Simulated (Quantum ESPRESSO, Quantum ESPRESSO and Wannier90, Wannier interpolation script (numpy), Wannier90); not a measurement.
# Spin Hall response of honeycomb SnPb sheet capped with I on both sides

Aim: the intrinsic spin Hall conductivity of honeycomb SnPb sheet capped with I on both sides and its change with filling.

Main program and level: Quantum ESPRESSO and Wannier90; PBE, plane waves, spinors with spin–orbit coupling; Wannier interpolation.

## Step 1: Set-up

The cell holds 4 atoms: 1 Sn, 1 Pb and 2 I. Cell: a = 5.067 Å, b = 5.067 Å, c = 19.230 Å, α = 90.0°, β = 90.0°, γ = 120.0°. own sheet built from covalent radii, 13 A of vacuum; start for a relaxation. Vacuum lies along c.

 

## Step 2: Coarse relaxation

The built sheet is only a guess, so atoms and in-plane cell are relaxed first, cheaply: no spin–orbit coupling and a coarse mesh. The height of the cell is held.

relax.in reads:

```
&control
  calculation = 'vc-relax', prefix = 'w', outdir = './tmp', pseudo_dir = './pseudo', forc_conv_thr = 2e-03, etot_conv_thr = 1e-5, nstep = 45
/
&system
  ibrav = 0, nat = 4, ntyp = 3
  ecutwfc = 65
  occupations = 'smearing', smearing = 'fd', degauss = 0.003675
/
&electrons
  conv_thr = 1e-09, mixing_beta = 0.4, electron_maxstep = 100
/
&ions
/
&cell
  cell_dofree = '2Dxy', press_conv_thr = 2.0
/
CELL_PARAMETERS angstrom
 5.0669980000 0.0000000000 0.0000000000
 -2.5334990000 4.3881490000 0.0000000000
 0.0000000000 0.0000000000 19.2300000000
ATOMIC_SPECIES
 Sn 1.0 Sn.upf
 Pb 1.0 Pb.upf
 I 1.0 I.upf
ATOMIC_POSITIONS crystal
 Sn 0.3333333300 0.6666666700 0.5165106600
 Pb 0.6666666700 0.3333333300 0.4853094100
 I 0.3333333300 0.6666666700 0.6610764400
 I 0.6666666700 0.3333333300 0.3371034800
K_POINTS automatic
 4 4 1 0 0 0
```

Run with:

```
$ OMP_NUM_THREADS=1 mpirun -n 4 pw.x -nk 4 -in relax.in > relax.out
```

Log:

```text
[excerpt: banner, timings and solver notes left out]
Program PWSCF v.7.5 starts
     bravais-lattice index     =            0
     lattice parameter (alat)  =       9.5752  a.u.
     unit-cell volume          =    2885.4130 (a.u.)^3
     number of atoms/cell      =            4
     number of atomic types    =            3
     number of electrons       =        42.00
     number of Kohn-Sham states=           25
[...]
Called by electrons:
     Called by c_bands:
     Called by *egterg:
     Called by h_psi:
                                        0.00s GPU  (     440 calls)
     General routines
     Parallel routines
=------------------------------------------------------------------------------=
   JOB DONE.
=------------------------------------------------------------------------------=
=------------------------------------------------------------------------------=
   JOB DONE.
=------------------------------------------------------------------------------=
[key lines of the parts left out:]
!    total energy              =    -350.17743019 Ry
the Fermi energy is    -1.6461 ev
convergence has been achieved in  14 iterations
```

It took 2.3 min on 4 MPI ranks of Arm Neoverse V2, shared host; 9.1 min of CPU time.

Over 10 geometries the lattice constant goes from 5.067 to 5.105 Å and the thickness between the outer atoms from 6.23 to 6.26 Å; the total force ends at 0.020 eV/Å.

## Step 3: Relaxation

A finer mesh and a tighter force limit carry the relaxation on; a new start also renews the basis for the changed cell.

relax.in reads:

```
&control
  calculation = 'vc-relax', prefix = 'w', outdir = './tmp', pseudo_dir = './pseudo', forc_conv_thr = 4e-04, etot_conv_thr = 1e-5, nstep = 45
/
&system
  ibrav = 0, nat = 4, ntyp = 3
  ecutwfc = 65
  occupations = 'smearing', smearing = 'fd', degauss = 0.003675
/
&electrons
  conv_thr = 1e-09, mixing_beta = 0.4, electron_maxstep = 100
/
&ions
/
&cell
  cell_dofree = '2Dxy', press_conv_thr = 0.5
/
CELL_PARAMETERS angstrom
 5.1051160838 0.0000000000 0.0000000000
 -2.5525580419 4.4211602178 0.0000000000
 0.0000000000 0.0000000000 19.2300000000
ATOMIC_SPECIES
 Sn 1.0 Sn.upf
 Pb 1.0 Pb.upf
 I 1.0 I.upf
ATOMIC_POSITIONS crystal
 Sn 0.3333333333 0.6666666667 0.5187648948
 Pb 0.6666666667 0.3333333333 0.4832773051
 I 0.3333333333 0.6666666667 0.6618525994
 I 0.6666666667 0.3333333333 0.3361051907
K_POINTS automatic
 5 5 1 0 0 0
```

Log:

```text
[excerpt: banner, timings and solver notes left out]
[banner, memory and clock lines left out]
     bravais-lattice index     =            0
     lattice parameter (alat)  =       9.6473  a.u.
     unit-cell volume          =    2928.9891 (a.u.)^3
     number of atoms/cell      =            4
     number of atomic types    =            3
     number of electrons       =        42.00
     number of Kohn-Sham states=           25
[...]
total   stress  (Ry/bohr**3)                   (kbar)     P=       -0.21
   0.00000002   0.00000000  -0.00000000            0.00        0.00       -0.00
   0.00000000   0.00000002  -0.00000000            0.00        0.00       -0.00
   0.00000000   0.00000000  -0.00000441            0.00        0.00       -0.65
     XML data file, charge density, pseudopotentials, collected wavefunctions
                                        0.00s GPU  (     319 calls)
                                        0.00s GPU  (     319 calls)
[key lines of the parts left out:]
!    total energy              =    -350.17901576 Ry
the Fermi energy is    -1.6496 ev
convergence has been achieved in  15 iterations
```

The job ended after 92 s (4 MPI ranks).

Over 3 geometries the lattice constant goes from 5.105 to 5.105 Å and the thickness between the outer atoms from 6.26 to 6.26 Å; the total force ends at 0.012 eV/Å.

## Step 4: Self-consistent run

A spin Hall current needs spin–orbit coupling here, so the states are spinors from the start. The run fixes the density and the energy scale for the windows of the Wannier step.

scf.in reads:

```
&control
  calculation = 'scf', prefix = 'w', outdir = './tmp', pseudo_dir = './pseudo'
/
&system
  ibrav = 0, nat = 4, ntyp = 3
  ecutwfc = 49
  occupations = 'smearing', smearing = 'fd', degauss = 0.003675
  nbnd = 55
  noncolin = .true., lspinorb = .true.
/
&electrons
  conv_thr = 1e-09, mixing_beta = 0.1, mixing_mode = 'plain', electron_maxstep = 100
/
CELL_PARAMETERS angstrom
 5.10514563 0.00000000 0.00000000
 -2.55257282 4.42118581 0.00000000
 0.00000000 0.00000000 19.23000000
ATOMIC_SPECIES
 Sn 1.0 Sn.upf
 Pb 1.0 Pb.upf
 I 1.0 I.upf
ATOMIC_POSITIONS crystal
 Sn 0.33333333 0.66666667 0.51881161
 Pb 0.66666667 0.33333333 0.48325187
 I 0.33333333 0.66666667 0.66183410
 I 0.66666667 0.33333333 0.33610241
K_POINTS automatic
 5 5 1 0 0 0
```

Run with:

```
$ OMP_NUM_THREADS=1 mpirun -n 4 pw.x -nk 4 -in scf.in > scf.out
```

Log:

```text
[excerpt: banner, timings and solver notes left out]
[banner, memory and clock lines left out]
     bravais-lattice index     =            0
     lattice parameter (alat)  =       9.6473  a.u.
     unit-cell volume          =    2929.0230 (a.u.)^3
     number of atoms/cell      =            4
     number of atomic types    =            3
     number of electrons       =        42.00
     number of Kohn-Sham states=           55
     kinetic-energy cutoff     =      49.0000  Ry
     charge density cutoff     =     196.0000  Ry
     scf convergence threshold =      1.0E-09
     mixing beta               =       0.1000
     number of iterations used =            8  plain     mixing
     Exchange-correlation= PBE
                           (   1   4   3   4   0   0   0)
     Non magnetic calculation with spin-orbit
     celldm(1)=   9.647327  celldm(2)=   0.000000  celldm(3)=   0.000000
     celldm(4)=   0.000000  celldm(5)=   0.000000  celldm(6)=   0.000000
     crystal axes: (cart. coord. in units of alat)
               a(1) = (   1.000000   0.000000   0.000000 )
               a(2) = (  -0.500000   0.866025   0.000000 )
               a(3) = (   0.000000   0.000000   3.766788 )
     reciprocal axes: (cart. coord. in units 2 pi/alat)
               b(1) = (  1.000000  0.577350 -0.000000 )
               b(2) = (  0.000000  1.154701  0.000000 )
               b(3) = (  0.000000 -0.000000  0.265478 )
     PseudoPot. # 1 for Sn read from file:
     ./pseudo/Sn.upf
     Pseudo is Norm-conserving + core correction, Zval = 14.0
     Generated using ONCVPSP code by D. R. Hamann
     PseudoPot. # 2 for Pb read from file:
     ./pseudo/Pb.upf
     Pseudo is Norm-conserving + core correction, Zval = 14.0
     Generated using ONCVPSP code by D. R. Hamann
     PseudoPot. # 3 for I  read from file:
     ./pseudo/I.upf
     Pseudo is Norm-conserving + core correction, Zval =  7.0
     Generated using ONCVPSP code by D. R. Hamann
     atomic species   valence    mass     pseudopotential
     Sn               14.00     1.00000     Sn( 1.00)
     Pb               14.00     1.00000     Pb( 1.00)
     I                 7.00     1.00000     I ( 1.00)
      6 Sym. Ops. (no inversion) found
   Cartesian axes
     site n.     atom                  positions (alat units)
         1        Sn     tau(   1) = (  -0.0000000   0.5773503   1.9542532  )
[... cut ...]
    -1.9222  -1.9222  -1.2329  -1.2329   0.1366   0.1366   1.0799   1.0799
     1.6481   1.6481   2.5358   2.5358   2.9626   2.9627   3.5655
          k = 0.0000 0.2309 0.0000 ( 16947 PWs)   bands (ev):
   -23.7854 -23.7848 -23.7787 -23.7784 -22.7627 -22.7621 -22.7491 -22.7488
   -22.7388 -22.7388 -19.7355 -19.7355 -19.7307 -19.7293 -17.2088 -17.2032
   -17.1766 -17.1742 -17.1450 -17.1446 -13.7344 -13.7338 -13.3235 -13.3220
   -10.5465 -10.5448  -7.1451  -7.1087  -4.4213  -4.2040  -4.0478  -3.9569
    -3.5110  -3.4447  -3.2228  -3.1805  -2.9089  -2.7687  -2.5018  -2.4896
    -1.8790  -1.8317  -1.0038  -0.9979   0.3669   0.3919   1.2647   1.4196
     2.1435   2.2255   2.6868   2.6944   3.3359   3.3689   3.9115
          k = 0.0000 0.4619 0.0000 ( 16972 PWs)   bands (ev):
   -23.7844 -23.7842 -23.7804 -23.7804 -22.7628 -22.7624 -22.7506 -22.7502
   -22.7396 -22.7393 -19.7346 -19.7341 -19.7285 -19.7271 -17.2054 -17.2019
   -17.1727 -17.1717 -17.1460 -17.1452 -13.6882 -13.6878 -13.2834 -13.2825
   -10.0195 -10.0183  -8.0989  -8.0864  -4.6655  -4.5554  -4.1993  -4.1032
    -3.7371  -3.7339  -3.4068  -3.3855  -3.1269  -3.0631  -2.6969  -2.6909
    -2.0443  -2.0324  -0.9628  -0.9626   0.7647   0.8266   1.4413   1.5484
     3.1896   3.3102   3.6249   3.6714   3.9122   3.9463   4.4663
          k = 0.2000 0.3464 0.0000 ( 16965 PWs)   bands (ev):
   -23.7845 -23.7840 -23.7803 -23.7796 -22.7632 -22.7625 -22.7515 -22.7492
   -22.7387 -22.7379 -19.7369 -19.7336 -19.7305 -19.7244 -17.2075 -17.2008
   -17.1777 -17.1674 -17.1471 -17.1442 -13.6971 -13.6965 -13.2914 -13.2899
   -10.1585 -10.1559  -7.8684  -7.8247  -4.6153  -4.4182  -4.2423  -4.0682
    -3.9932  -3.8011  -3.3962  -3.1604  -3.1207  -2.9647  -2.8208  -2.5798
    -2.2427  -2.1180  -0.3550  -0.1648   0.7314   0.8724   1.1541   1.5430
     2.2203   2.4081   3.1714   3.4425   4.0855   4.1245   4.4520
          k = 0.2000 0.5774 0.0000 ( 16974 PWs)   bands (ev):
   -23.7844 -23.7842 -23.7811 -23.7801 -22.7636 -22.7629 -22.7526 -22.7491
   -22.7395 -22.7381 -19.7368 -19.7326 -19.7319 -19.7207 -17.2057 -17.2002
   -17.1794 -17.1616 -17.1490 -17.1438 -13.6742 -13.6740 -13.2708 -13.2703
    -9.7440  -9.7336  -8.4937  -8.4359  -4.6017  -4.5836  -4.3152  -4.2062
    -4.1762  -4.0256  -3.4429  -3.2724  -3.1934  -3.1175  -2.9203  -2.6759
    -2.4080  -2.2963  -0.0625   0.1310   0.9897   1.2054   1.2593   1.5220
     2.7497   3.1326   3.2933   3.3950   4.4940   4.6150   4.7830
     the Fermi energy is    -1.4970 ev
!    total energy              =    -349.74624528 Ry
     estimated scf accuracy    <          2.7E-10 Ry
     smearing contrib. (-TS)   =      -0.00002386 Ry
     internal energy E=F+TS    =    -349.74622143 Ry
     The total energy is F=E-TS. E is the sum of the following terms:
     one-electron contribution =    -900.90084857 Ry
     hartree contribution      =     460.39742333 Ry
     xc contribution           =     -99.52127489 Ry
     ewald contribution        =     190.27847871 Ry
     convergence has been achieved in  18 iterations
     XML data file, charge density, pseudopotentials, collected wavefunctions
                                        0.00s GPU  (     162 calls)
                                        0.00s GPU  (     162 calls)
```

Run time: 2 min. Hardware: 4 MPI ranks; 8 min of CPU time.

This step gave:

```
Fermi energy : -1.497 eV
```

The run, held to time reversal, converged; its Fermi energy lies at -1.50 eV on this program's zero.

## Step 5: Reference path

A path that lies mostly off the mesh serves as the test of the interpolation.

bands.in reads:

```
&control
  calculation = 'bands', prefix = 'w', outdir = './tmp', pseudo_dir = './pseudo', verbosity = 'low'
/
&system
  ibrav = 0, nat = 4, ntyp = 3
  ecutwfc = 49
  occupations = 'smearing', smearing = 'fd', degauss = 0.003675
  nbnd = 55
  noncolin = .true., lspinorb = .true.
/
&electrons
  conv_thr = 1e-09, mixing_beta = 0.1, mixing_mode = 'plain', electron_maxstep = 100, diago_full_acc = .true.
/
CELL_PARAMETERS angstrom
 5.10514563 0.00000000 0.00000000
 -2.55257282 4.42118581 0.00000000
 0.00000000 0.00000000 19.23000000
ATOMIC_SPECIES
 Sn 1.0 Sn.upf
 Pb 1.0 Pb.upf
 I 1.0 I.upf
ATOMIC_POSITIONS crystal
 Sn 0.33333333 0.66666667 0.51881161
 Pb 0.66666667 0.33333333 0.48325187
 I 0.33333333 0.66666667 0.66183410
 I 0.66666667 0.33333333 0.33610241
K_POINTS crystal_b
4
 0.00000000 0.00000000 0.00000000 10
 0.50000000 -0.00000000 0.00000000 10
 0.33333333 0.33333333 0.00000000 10
 0.00000000 0.00000000 0.00000000 10
```

Run with:

```
$ OMP_NUM_THREADS=1 mpirun -n 4 pw.x -nk 4 -in bands.in > bands.out
```

Log:

```text
[excerpt: banner, timings and solver notes left out]
[banner, memory and clock lines left out]
     bravais-lattice index     =            0
     lattice parameter (alat)  =       9.6473  a.u.
     unit-cell volume          =    2929.0230 (a.u.)^3
     number of atoms/cell      =            4
     number of atomic types    =            3
     number of electrons       =        42.00
     number of Kohn-Sham states=           55
     kinetic-energy cutoff     =      49.0000  Ry
     charge density cutoff     =     196.0000  Ry
     Exchange-correlation= PBE
[...]
-23.7908 -23.7908 -23.7895 -23.7895 -22.7678 -22.7678 -22.7605 -22.7605
   -22.7445 -22.7445 -19.7347 -19.7347 -19.7335 -19.7335 -17.2077 -17.2077
   -17.1778 -17.1778 -17.1445 -17.1445 -13.7632 -13.7632 -13.3469 -13.3469
   -10.7563 -10.7563  -6.6953  -6.6953  -3.9791  -3.9791  -3.5916  -3.5916
    -3.3111  -3.3111  -2.9866  -2.9866  -2.9067  -2.9067  -2.3507  -2.3507
    -1.9222  -1.9222  -1.2330  -1.2330   0.1365   0.1365   1.0797   1.0797
     1.6480   1.6480   2.5357   2.5357   2.9626   2.9626   3.5655
     XML data file, pseudopotentials, collected wavefunctions
                                        0.00s GPU  (     798 calls)
                                        0.00s GPU  (     798 calls)
```

Elapsed: 5 min, on 4 MPI ranks; 20 min of CPU time.

## Step 6: States on the Wannier mesh

This interface needs every point of a uniform mesh, without symmetry, and many empty states for the outer window.

nscf.in reads:

```
&control
  calculation = 'nscf', prefix = 'w', outdir = './tmp', pseudo_dir = './pseudo', verbosity = 'low'
/
&system
  ibrav = 0, nat = 4, ntyp = 3
  ecutwfc = 49
  occupations = 'smearing', smearing = 'fd', degauss = 0.003675
  nbnd = 127
  noncolin = .true., lspinorb = .true.
  nosym = .true., noinv = .true.
/
&electrons
  conv_thr = 1e-09, mixing_beta = 0.1, mixing_mode = 'plain', electron_maxstep = 100, diago_full_acc = .true.
/
CELL_PARAMETERS angstrom
 5.10514563 0.00000000 0.00000000
 -2.55257282 4.42118581 0.00000000
 0.00000000 0.00000000 19.23000000
ATOMIC_SPECIES
 Sn 1.0 Sn.upf
 Pb 1.0 Pb.upf
 I 1.0 I.upf
ATOMIC_POSITIONS crystal
 Sn 0.33333333 0.66666667 0.51881161
 Pb 0.66666667 0.33333333 0.48325187
 I 0.33333333 0.66666667 0.66183410
 I 0.66666667 0.33333333 0.33610241
K_POINTS crystal
9
 0.0000000000 0.0000000000 0.0000000000 0.11111111
 0.0000000000 0.3333333333 0.0000000000 0.11111111
 0.0000000000 0.6666666667 0.0000000000 0.11111111
 ... (the rest of the uniform mesh)
```

Run with:

```
$ OMP_NUM_THREADS=1 mpirun -n 4 pw.x -nk 4 -in nscf.in > nscf.out
```

Log:

```text
[excerpt: banner, timings and solver notes left out]
[banner, memory and clock lines left out]
     bravais-lattice index     =            0
     lattice parameter (alat)  =       9.6473  a.u.
     unit-cell volume          =    2929.0230 (a.u.)^3
     number of atoms/cell      =            4
     number of atomic types    =            3
     number of electrons       =        42.00
     number of Kohn-Sham states=          127
     kinetic-energy cutoff     =      49.0000  Ry
     charge density cutoff     =     196.0000  Ry
[...]
8.2019   8.2155   8.9351   8.9443   9.1092   9.1632   9.8511   9.9247
    10.0240  10.0981  10.1400  10.1439  10.2729  10.2767  10.4742  10.5901
    10.6131  10.6310  10.7017  10.7123  11.0061  11.0491  11.0890  11.1169
    11.4393  11.5043  11.7783  11.8114  12.0717  12.0774  12.1029  12.1152
    12.2974  12.3107  12.5148  12.5445  12.5841  12.6061  12.6174
     the Fermi energy is    -1.5540 ev
     (compare with:    -1.4970 eV, computed in scf)
     XML data file, pseudopotentials, collected wavefunctions
                                        0.00s GPU  (     244 calls)
                                        0.00s GPU  (     244 calls)
```

It took 6.4 min on 4 MPI ranks; 25 min of CPU time.

## Step 7: Overlaps, projections and spin matrices

Overlaps between neighbouring points give spreads and the position operator; the spin matrices serve the spin current.

pw2wan.in reads:

```
&inputpp
  outdir = './tmp', prefix = 'w', seedname = 'w'
  write_mmn = .true., write_amn = .true., write_spn = .true., spn_formatted = .true.
/
```

Run with:

```
$ OMP_NUM_THREADS=1 mpirun -n 4 pw2wannier90.x -in pw2wan.in > pw2wannier90.out
```

Log:

```text
[excerpt: banner, timings and solver notes left out]
[banner, memory and clock lines left out]
     Reading nscf_save data
     ./tmp/w.save/
     IMPORTANT: XC functional enforced from input :
     Exchange-correlation= PBE
                           (   1   4   3   4   0   0   0)
     Any further DFT definition will be discarded
     Please, verify this is what you really want
     Reading collected, re-writing distributed wavefunctions
      Spin CASE ( non-collinear )
  Wannier mode is: standalone
  -----------------
  *** Reading nnkp
  -----------------
[...]
-0.000005    0.577353    1.954247  1  1  1    1.000000
[... cut ...]
  *** Compute  A projections
  Number of local k points =        9
  AMN calculated
  ---------------
  *** Compute  M
  ---------------
  Number of local k points =        9
  MMN calculated
  ------------------
  *** Compute  Spin
  ------------------
  Number of local k points =        9
  SPIN calculated
  *** Orbital terms are not computed
  *** SHC terms are not computed
  ----------------
  *** Write bands
  ----------------
  *** Plot info is not printed
  *** Parity info is not printed
  ------------
  *** Stop pp
  ------------
     Internal routines:
     Internal routines:
```

Wall time 30 s (4 MPI ranks).

(Part 1 of 2 ends here.)

[Logs and program files are shortened in this print: banners, set-up blocks, solver, clock and traceback lines can be left out without a mark of their own.]

[Logs are printed without paths, hosts, clocks, repeated set-up lines and the standing remarks that a program may print on its own settings, such as how far it seeks lower states.]

[Hosts, paths, dates, database ids (printed as entryN), source tags and the programs' standing remarks are cut or masked in the printed files.]

[Where a cell is said to come from a database of computed structures, the database is the Materials Project.]

[Lattice constants of own cells that a recipe calls measured were typed without a cited source.]
